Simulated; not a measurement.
**Honeycomb GeSe monolayer in a perpendicular field**

Aim: how the honeycomb GeSe monolayer screens a field along its normal, and what the field does to its bands. A positive field points along +c.

Program: an electronic-structure code. Level of theory: plane-wave DFT, r2SCAN-D4, built-in PAW, in the first sound run; inputs show where later runs differ. Results are calculated unless marked as measured.

This is a report of a sequence of runs, with most program output left out.

## 1. Starting point

The cell holds 2 atoms: 1 Se and 1 Ge. Its edges and angles: a = 3.670 Å, b = 3.670 Å, c = 33.950 Å, α = 90.0°, β = 90.0°, γ = 120.0°. Vacuum lies along c.

## 2. Relaxation

The starting cell is a guess, so the in-plane lattice and the atoms are relaxed first, with the slab cut off from its images along the normal.

Input file input.yaml:

```yaml
crystal:
  lattice:
    - [3.67, 0.0, 0.0]
    - [-1.835, 3.1783132319, 0.0]
    - [0.0, 0.0, 33.9500000013]
  atoms:
    - { symbol: Se, position: [0.6666666667, 0.3333333333, 0.4786450663] }
    - { symbol: Ge, position: [0.3333333333, 0.6666666667, 0.5213549337] }
  periodic: [true, true, false]
kpoints:
  mp_grid: { grid: [12, 12, 1] }
hamiltonian:
  xc: r2scan
  dispersion: d4
scf:
  occupations: { method: fermi_dirac, width: 0.05 }
  convergence: { dr2_threshold: 1.0e-09 }
relax:
  f_tol: 0.004
  max_steps: 90
  cell: {}
output:
  write_potential: true
  write_density: true
  volumetric_format: npy
```

Started as:

```sh
$ dft run input.yaml --threads 4 --pin off --max-ram 6144MiB --backend cpu --events-out ev --progress --plain --runs-dir out
```

Wall time 55 s (4 threads of Arm Neoverse V1, shared host); peak memory 1.3 GiB.

Relaxation path:

| step | energy less that of the first step (eV) | largest force component (eV/Å) | volume (Å³) |
| --- | --- | --- | --- |
| 1 | 0.0000 | 0.3778 | 396.01 |
| 2 | -0.0034 | 0.3825 | 393.01 |
| 3 | -0.0120 | 0.0139 | 390.26 |
| 4 | -0.0133 | 0.0221 | 387.18 |
| 5 | -0.0135 | 0.0056 | 385.32 |
| 6 | -0.0135 | 0.0023 | 385.32 |
| 7* | -0.0133 | 0.0022 | 385.32 |

Relaxation steps marked * repeat the geometry before them on a plane-wave basis chosen anew for their cell, so energy and pressure can jump there.

Forces are held to the 6 operations that the run works with; a distortion that breaks them can't arise in this run.

| cell as run | before | after | change |
| --- | --- | --- | --- |
| a (Å) | 3.670 | 3.620 | -1.4 % |
| b (Å) | 3.670 | 3.620 | -1.4 % |

The atoms that moved most (Å, along periodic axes as changes of fractional coordinates times the final cell, across vacuum about the mean position):

| atom | dx | dy | dz | length |
| --- | --- | --- | --- | --- |
| Se1 | 0.000 | 0.000 | 0.011 | 0.011 |
| Ge2 | 0.000 | 0.000 | -0.011 | 0.011 |

Final coordinates:

```xyz
2
Lattice="3.6201 0.0000 0.0000 -1.8101 3.1351 0.0000 0.0000 0.0000 33.9500" Properties=species:S:1:pos:R:3
Se    1.8101    1.0450   16.2606
Ge    0.0000    2.0901   17.6894
```

This step gave:

- gap on the k-mesh: 2.649 eV

The lattice constant a goes from 3.670 to 3.620 Å.

## 3. Atoms held, field 0

A sawtooth potential applies the field, turning back in the middle of the vacuum. With the dipole correction the typed value is the field outside the slab. The induced dipole is small, so the SCF threshold is tight.

The cell differs from the one that the last finished run ended in (c 33.950 → 19.429 Å).

Input file input.yaml:

```yaml
crystal:
  lattice:
    - [3.6201391546, 0.0, 0.0]
    - [-1.8100695773, 3.1351324732, 0.0]
    - [0.0, 0.0, 19.4287189723]
  atoms:
    - { symbol: Se, position: [0.6666666667, 0.3333333333, 0.4632317763] }
    - { symbol: Ge, position: [0.3333333333, 0.6666666667, 0.5367682237] }
kpoints:
  mp_grid: { grid: [18, 18, 1] }
  band_path:
    path: [[0, 0, 0], [0.5, 0, 0], [0.33333333, 0.33333333, 0], [0, 0, 0]]
    npoints: 16
hamiltonian:
  xc: r2scan
  dispersion: d4
scf:
  occupations: { method: fermi_dirac, width: 0.05 }
  convergence: { dr2_threshold: 1.0e-10 }
efield:
  axis: 3
  dipole_correction: true
  ramp_position: 0.97
  ramp_width: 0.06
  amplitude: 0
output:
  dos: { projected: true, e_range: [-6, 5] }
  bader: true
  write_potential: true
  write_density: true
  volumetric_format: npy
  elf: true
```

It took 18 s on 4 threads; peak memory 0.91 GiB; 69 s of CPU time.

This step gave:

* gap on the k-mesh: 2.640 eV
* dipole along the normal: 0.02069 e·Å
* gap along the path: 2.635 eV
* smallest direct gap along the path: 2.853 eV
* step between the vacuum levels: -0.3299 eV
* ionisation energy, upper face: 5.950 eV
* electron affinity, upper face: 3.315 eV
* ionisation energy, lower face: 6.280 eV
* gap, the smaller of path and mesh: 2.635 eV

Running mean over a fixed 2.6 Å (it still follows the layers) of the planar mean; the ramp of the sawtooth is left out. The electron's electrostatic potential energy less the Fermi level by z:

| z (Å) | electron's electrostatic potential energy less the Fermi level (eV) |
| --- | --- |
| 3.0 | 4.92 |
| 3.5 | 4.92 |
| 4.0 | 4.92 |
| 4.5 | 4.92 |
| 5.0 | 4.92 |
| 5.5 | 4.92 |
| 6.0 | 4.89 |
| 6.5 | 4.77 |
| 7.0 | 4.20 |
| 7.5 | 2.79 |
| 8.0 | 1.06 |
| 8.5 | -0.958 |
| 9.0 | -3.17 |
| 9.5 | -5.04 |
| 10.0 | -5.19 |
| 10.5 | -3.98 |
| 11.0 | -2.16 |
| 11.5 | 0.0191 |
| 12.0 | 2.34 |
| 12.5 | 3.88 |
| 13.0 | 4.41 |
| 13.5 | 4.55 |
| 14.0 | 4.58 |
| 14.5 | 4.59 |
| 15.0 | 4.59 |
| 15.5 | 4.59 |
| 16.0 | 4.59 |
| 16.5 | 4.59 |

The density of states has structure finer than the step of the table below, so its rows give means over 0.2 eV, whole bins alone (the curve runs from -6 to 3.26 eV). Peaks (eV: height): -4.54: 5.76, -3.71: 2.70, -2.22: 5.09, -1.40: 6.60, 1.91: 4.23, 2.16: 3.28.

Table of density of states by energy, zero at the Fermi level of the run, which the smearing sets inside the gap; means over each step:

| energy (eV) | density of states (states/eV a cell) |
| --- | --- |
| -5.6 | 0 |
| -5.4 | 0.00284 |
| -5.2 | 0.366 |
| -5.0 | 0.484 |
| -4.8 | 0.584 |
| -4.6 | 3.09 |
| -4.4 | 2.76 |
| -4.2 | 0.711 |
| -4.0 | 1.05 |
| -3.8 | 1.78 |
| -3.6 | 1.65 |
| -3.4 | 1.03 |
| -3.2 | 1.19 |
| -3.0 | 1.29 |
| -2.8 | 0.850 |
| -2.6 | 0.714 |
| -2.4 | 0.758 |
| -2.2 | 3.12 |
| -2.0 | 1.90 |
| -1.8 | 1.66 |
| -1.6 | 1.87 |
| -1.4 | 3.37 |
| -1.2 | 0 |
| -1.0 | 0 |
| -0.8 | 0 |
| -0.6 | 0 |
| -0.4 | 0 |
| -0.2 | 0 |
| 0.0 | 0 |
| 0.2 | 0 |
| 0.4 | 0 |
| 0.6 | 0 |
| 0.8 | 0 |
| 1.0 | 0 |
| 1.2 | 0.0247 |
| 1.4 | 1.19 |
| 1.6 | 1.93 |
| 1.8 | 2.53 |
| 2.0 | 2.33 |
| 2.2 | 1.60 |
| 2.4 | 0.272 |
| 2.6 | 0 |
| 2.8 | 0.110 |
| 3.0 | 0.798 |

Projected DOS per atom over height of the atomic layer and energy from the Fermi level. Layers: Se Ge from below.

Values in states/eV, 22 rows by 2 columns, each cell a mean:
```
0.30 0.68
0.01 0.01
0.49 0.88
0.85 1.42
0.30 0.58
0.00 0.00
0.00 0.00
0.00 0.00
0.00 0.00
0.00 0.00
0.23 0.20
1.33 1.07
1.15 1.02
0.68 0.39
0.71 0.25
0.84 0.31
1.22 0.47
0.64 0.27
1.74 0.97
0.32 0.18
0.07 0.04
0.00 0.00
```
Columns: height of the atomic layer (Å) from 9 to 10.4; rows upwards: energy from the Fermi level (eV) from -5.96 to 3.22.

The electronic bands at the labelled points (eV, zero at the Fermi level of the run, which the smearing sets inside the gap):

| point | band 12 | band 13 | band 14 | band 15 | band 16 | band 17 | band 18 | band 19 |
| --- | --- | --- | --- | --- | --- | --- | --- | --- |
| Γ | -7.88 | -1.61 | -1.49 | -1.49 | 1.77 | 3.66 | 3.66 | 4.62 |
| halfway | -7.88 | -4.24 | -2.38 | -1.41 | 1.53 | 3.95 | 4.25 | 5.53 |
| M | -8.94 | -4.41 | -3.03 | -2.35 | 1.49 | 2.85 | 4.22 | 6.10 |
| halfway | -8.88 | -4.68 | -3.68 | -2.23 | 1.91 | 3.57 | 3.72 | 6.68 |
| K | -8.86 | -5.30 | -3.57 | -2.27 | 1.48 | 3.75 | 4.48 | 7.99 |
| halfway | -7.97 | -4.27 | -3.26 | -1.38 | 2.19 | 3.42 | 4.32 | 5.87 |
| Γ | -7.88 | -1.61 | -1.49 | -1.49 | 1.77 | 3.66 | 3.66 | 4.62 |

Valence density in the ca plane at fractional y = 0.333, with atoms of Se within 0.2 Å of it. It is the smooth field of the valence electrons, not physical close to the nuclei.

Ten steps, logarithmic in the rise over the least value, from '0' (0 e/Å³) to '9' (30 e/Å³), each cell a mean:
```
00000000000000000012222110000000000000000000
00000000000000000125653100000000000000000000
00000000000000000137984100000000000000000000
00000000000000000136973100000000000000000000
00000000000000000123432100000000000000000000
00000000000000000011111110000000000000000000
00000000000000000000011111000000000000000000
00000000000000000000001111000000000000000000
00000000000000000000111111000000000000000000
```
Columns run along c (16.0 Å, from fractional 0.09 to 0.91 of the cell), rows up along a (3.6 Å). Atoms in or near the plane, at fractional coordinates: Se at (0.46, 0.67).

Electrostatic potential energy in the ca plane at fractional y = 0.333, with atoms of Se within 0.2 Å of it. With pseudopotentials it is smooth inside the atoms' cores, unlike the true potential.

Values in eV, 5 rows by 16 columns, each cell a mean:
```
  3   3   3   3   3   3  -4 -14  -5   0   2   3   3   3   3   3
  3   3   3   3   3   3  -9 -11  -9   1   2   3   3   3   3   3
  3   3   3   3   3   3  -4 -15  -6   0   2   3   3   3   3   3
  3   3   3   3   3   3   2  -1  -5  -3   2   3   3   3   3   3
  3   3   3   3   3   3   2  -1  -5  -3   2   3   3   3   3   3
```
Columns run along c (16.0 Å, from fractional 0.09 to 0.91 of the cell; values clipped at the 3rd and 97th percentile), rows up along a (3.6 Å). Atoms in or near the plane, at fractional coordinates: Se at (0.46, 0.67).

ELF in the ca plane at fractional y = 0.333, with atoms of Se within 0.2 Å of it. It is the smooth field of the valence electrons, not physical close to the nuclei.

Ten even steps from '0' (0.00) to '9' (0.87), each cell a mean:
```
00000000000000136888888643332100000000000000
00000000000001368998678741000000000000000000
00000000000001479996247641000000000000000000
00000000000001479997457741000000000000000000
00000000000000257999888642111000000000000000
00000000000000024677877544554210000000000000
00000000000000000123344345787520000000000000
00000000000000000001123346888631000000000000
00000000000000001345665445776410000000000000
```
Columns run along c (16.0 Å, from fractional 0.09 to 0.91 of the cell), rows up along a (3.6 Å). Atoms in or near the plane, at fractional coordinates: Se at (0.46, 0.67).

The gap is 2.64 eV, with the valence edge 5.95 eV and the conduction edge 3.31 eV under the upper vacuum level.

## 4. Atoms held, field 0.1 V/Å

Edit input.yaml of step 3 so:

```diff
@@ -22,8 +22,6 @@
   dipole_correction: true
-  ramp_position: 0.97
-  ramp_width: 0.06
-  amplitude: 0
+  ramp_position: 0.9434
+  ramp_width: 0.1132
+  amplitude: 0.1
 output:
-  dos: { projected: true, e_range: [-6, 5] }
-  bader: true
   write_potential: true
@@ -31,2 +29 @@
   volumetric_format: npy
-  elf: true
```

Wall time 13 s (4 threads); peak memory 0.92 GiB; 50 s of CPU time.

The dipole is 0.0452 e·Å, 0.0245 e·Å from its value without field, and the gap 2.636 eV.

## 5. Single point, field -0.1 V/Å

Edit input.yaml of step 4 so:

```diff
@@ -24,3 +24,3 @@
   ramp_width: 0.1132
-  amplitude: 0.1
+  amplitude: -0.1
 output:
```

The job ended after 13 s (4 threads; peak memory 0.92 GiB).

The dipole is -0.00389 e·Å, -0.0246 e·Å from its value without field, and the gap 2.635 eV.

## 6. Single point, field 0.5 V/Å

Edit input.yaml of step 5 so:

```diff
@@ -22,5 +22,5 @@
   dipole_correction: true
-  ramp_position: 0.9434
-  ramp_width: 0.1132
-  amplitude: -0.1
+  ramp_position: 0.8593
+  ramp_width: 0.2814
+  amplitude: 0.5
 output:
```

Run time: 13 s. Hardware: 4 threads; peak memory 0.92 GiB.

The dipole is 0.143 e·Å, 0.123 e·Å from its value without field, and the gap 2.635 eV.

## 7. Atoms held, field -0.3 V/Å

Edit input.yaml of step 6 so:

```diff
@@ -22,6 +22,8 @@
   dipole_correction: true
-  ramp_position: 0.8593
-  ramp_width: 0.2814
-  amplitude: 0.5
+  ramp_position: 0.9397
+  ramp_width: 0.1206
+  amplitude: -0.3
 output:
+  dos: { projected: true, e_range: [-6, 5] }
+  bader: true
   write_potential: true
@@ -29 +31,2 @@
   volumetric_format: npy
+  elf: true
```

Run time: 18 s. Hardware: 4 threads; peak memory 0.92 GiB.

The dipole is -0.0532 e·Å, -0.0739 e·Å from its value without field, and the gap 2.633 eV.

## 8. Response, atoms held

This step: plane-wave DFT, r2SCAN-D4, built-in PAW; response to a field along the normal, atoms held.

The dipoles give the slope, and the difference of two potentials shows where the field is screened.

This step gave:

* equivalent conductor thickness p/(ε₀AE): 3.917 Å
* distance between the outer atoms: 1.429 Å

Table of dipole of the cell by applied field:

| applied field (V/Å) | dipole of the cell (e·Å) |
| --- | --- |
| -0.300 | -0.0532 |
| -0.100 | -0.00389 |
| 0.000 | 0.0207 |
| 0.100 | 0.0452 |
| 0.500 | 0.143 |

Local field over the applied field, running mean. From the potentials at -0.1 and 0.1 V/Å; running mean over 2.5 Å. The local field over applied field by z:

| z (Å) | local field over applied field |
| --- | --- |
| 4.05 | 1.000 |
| 4.45 | 0.999 |
| 4.86 | 0.997 |
| 5.26 | 0.993 |
| 5.67 | 0.982 |
| 5.94 | 0.969 |
| 6.34 | 0.931 |
| 6.75 | 0.861 |
| 7.15 | 0.752 |
| 7.56 | 0.617 |
| 7.96 | 0.469 |
| 8.37 | 0.321 |
| 8.77 | 0.191 |
| 9.17 | 0.0985 |
| 9.58 | 0.0543 |
| 9.85 | 0.0480 |
| 10.25 | 0.0748 |
| 10.66 | 0.151 |
| 11.06 | 0.268 |
| 11.47 | 0.403 |
| 11.87 | 0.542 |
| 12.28 | 0.680 |
| 12.68 | 0.803 |
| 13.09 | 0.893 |
| 13.49 | 0.946 |
| 13.76 | 0.968 |
| 14.17 | 0.985 |
| 14.57 | 0.994 |
| 14.98 | 0.997 |
| 15.38 | 0.999 |

Electrons, planar mean, per unit field. Table of induced electron density by z:

z (Å), induced electron density (e/Å³ per V/Å) and a bar from the least value:
```
     4.05    0.00000 ###############
     4.32    0.00000 ###############
     4.72    0.00001 ###############
     4.99    0.00002 ###############
     5.26    0.00003 ###############
     5.53    0.00006 ###############
     5.94    0.00014 ###############
     6.21    0.00025 ################
     6.48    0.00044 #################
     6.75    0.00076 ##################
     7.15    0.00156 ######################
     7.42    0.00231 #########################
     7.69    0.00310 #############################
     8.10    0.00339 ##############################
     8.37    0.00247 ##########################
     8.63    0.00158 ######################
     8.90    0.00123 ####################
     9.31    0.00070 ##################
     9.58    0.00009 ###############
     9.85   -0.00055 ############
    10.12   -0.00067 ############
    10.52   -0.00079 ###########
    10.79   -0.00056 ############
    11.06   -0.00161 #######
    11.33   -0.00291 ##
    11.74   -0.00326 
    12.01   -0.00274 ##
    12.28   -0.00205 #####
    12.68   -0.00115 ##########
    12.95   -0.00073 ###########
    13.22   -0.00045 #############
    13.49   -0.00027 ##############
    13.90   -0.00012 ##############
    14.17   -0.00007 ##############
    14.44   -0.00004 ###############
    14.71   -0.00002 ###############
    15.11   -0.00001 ###############
    15.38    0.00000 ###############
```

The smaller of the gaps on the path and on the k-mesh, counted as 0 under 0.03 eV. The gap stays at 2.63 eV for applied field from -0.3 to 0.5 V/Å.

By hand: between -0.1 and 0.1 V/Å the dipole changes by 0.04913 e·Å, a slope of 0.2457 e·Å²/V. A perfect conductor of thickness t has p = ε₀AEt, so t = 180.95 × 0.2457 / 11.350 = 3.92 Å (e/ε₀ = 180.95 V·Å, A in Å²).

The induced dipole is that of a conductor 3.92 Å thick.

## 9. Same geometry, cutoff 420 eV, functional LDA

This step: plane-wave DFT, LDA, built-in PAW.

The geometry is kept and the functional is LDA; other changes against the main runs: SCF threshold 1.0e-10 → 1.0e-09 eV, cutoff 500 → 420, k-mesh 18×18×1 → 6×6×1 and no dispersion term, which doesn't act on the electrons.

Input file input.yaml:

```yaml
crystal:
  lattice:
    - [3.6201391546, 0.0, 0.0]
    - [-1.8100695773, 3.1351324732, 0.0]
    - [0.0, 0.0, 19.4287189723]
  atoms:
    - { symbol: Se, position: [0.6666666667, 0.3333333333, 0.4632317763] }
    - { symbol: Ge, position: [0.3333333333, 0.6666666667, 0.5367682237] }
kpoints:
  mp_grid: { grid: [6, 6, 1] }
hamiltonian:
  xc: lda
scf:
  occupations: { method: fermi_dirac, width: 0.05 }
  convergence: { dr2_threshold: 1.0e-09 }
efield:
  axis: 3
  dipole_correction: true
  ramp_position: 0.9434
  ramp_width: 0.1132
  amplitude: 0.1
output:
  write_potential: true
  write_density: true
  volumetric_format: npy
```

Wall time 1.2 s (4 threads); peak memory 0.41 GiB; 4.2 s of CPU time.

Numbers from this step:

```
dipole along the normal : 0.04963 e·Å
```

The dipole is 0.0496 e·Å.

## 10. Same geometry, cutoff 420 eV, functional LDA (run 2)

The same run in the opposite field.

Edit input.yaml of step 9 so:

```diff
@@ -20,3 +20,3 @@
   ramp_width: 0.1132
-  amplitude: 0.1
+  amplitude: -0.1
 output:
```

Wall time 1.2 s (4 threads); peak memory 0.41 GiB; 4.2 s of CPU time.

The dipole is -2.7e-4 e·Å.

## 11. Response at this level

This step: plane-wave DFT, LDA, built-in PAW; response to a field along the normal, atoms held.

The two signs of the field give the slope at this level.

This step gave:

- equivalent conductor thickness p/(ε₀AE): 3.978 Å

The induced dipole is that of a conductor 3.98 Å thick.

## 12. Same geometry, cutoff 420 eV, functional PBE

This step: plane-wave DFT, PBE, built-in PAW.

The geometry is kept and the functional is PBE; other changes against the main runs: SCF threshold 1.0e-10 → 1.0e-09 eV, cutoff 500 → 420, k-mesh 18×18×1 → 6×6×1 and no dispersion term, which doesn't act on the electrons.

Edit input.yaml of step 10 so:

```diff
@@ -11,3 +11,3 @@
 hamiltonian:
-  xc: lda
+  xc: pbe
 scf:
@@ -20,3 +20,3 @@
   ramp_width: 0.1132
-  amplitude: -0.1
+  amplitude: 0.1
 output:
```

Wall time 1.2 s (4 threads); peak memory 0.42 GiB; 4.3 s of CPU time.

The dipole is 0.0475 e·Å.

## 13. Same geometry, cutoff 420 eV, functional PBE (run 2)

Edit input.yaml of step 12 so:

```diff
@@ -20,3 +20,3 @@
   ramp_width: 0.1132
-  amplitude: 0.1
+  amplitude: -0.1
 output:
```

Wall time 1.2 s (4 threads); peak memory 0.42 GiB; 4.3 s of CPU time.

The dipole is -0.00248 e·Å.

## 14. Response at this level

This step: plane-wave DFT, PBE, built-in PAW; response to a field along the normal, atoms held.

The induced dipole is that of a conductor 3.98 Å thick.

## 15. Same geometry, cutoff 500 eV, functional r2SCAN

This step: plane-wave DFT, r2SCAN, built-in PAW.

The geometry is kept and the functional is r2SCAN; other changes against the main runs: SCF threshold 1.0e-10 → 1.0e-09 eV, k-mesh 18×18×1 → 6×6×1 and no dispersion term, which doesn't act on the electrons.

Edit input.yaml of step 13 so:

```diff
@@ -11,3 +11,3 @@
 hamiltonian:
-  xc: pbe
+  xc: r2scan
 scf:
@@ -20,3 +20,3 @@
   ramp_width: 0.1132
-  amplitude: -0.1
+  amplitude: 0.1
 output:
```

It took 3.3 s on 4 threads; peak memory 0.76 GiB.

The dipole is 0.0458 e·Å.

## 16. Same geometry, cutoff 500 eV, functional r2SCAN (run 2)

Edit input.yaml of step 15 so:

```diff
@@ -20,3 +20,3 @@
   ramp_width: 0.1132
-  amplitude: 0.1
+  amplitude: -0.1
 output:
```

Elapsed: 3.3 s, on 4 threads; peak memory 0.76 GiB; 12 s of CPU time.

The dipole is -0.00338 e·Å.

## 17. Response at this level

This step: plane-wave DFT, r2SCAN, built-in PAW; response to a field along the normal, atoms held.

The induced dipole is that of a conductor 3.92 Å thick.

[end of part 1 of 2]

[Logs are printed without paths, hosts, clocks, repeated set-up lines and the standing remarks that a program may print on its own settings, such as how far it seeks lower states.]

[Hosts, paths, dates, database ids (printed as entryN), source tags and the programs' standing remarks are cut or masked in the printed files.]

[Maps of the electrostatic potential energy from the program leave out the sawtooth potential of an applied field or a dipole correction, so their vacuum need not be flat; planar profiles and work functions include it.]
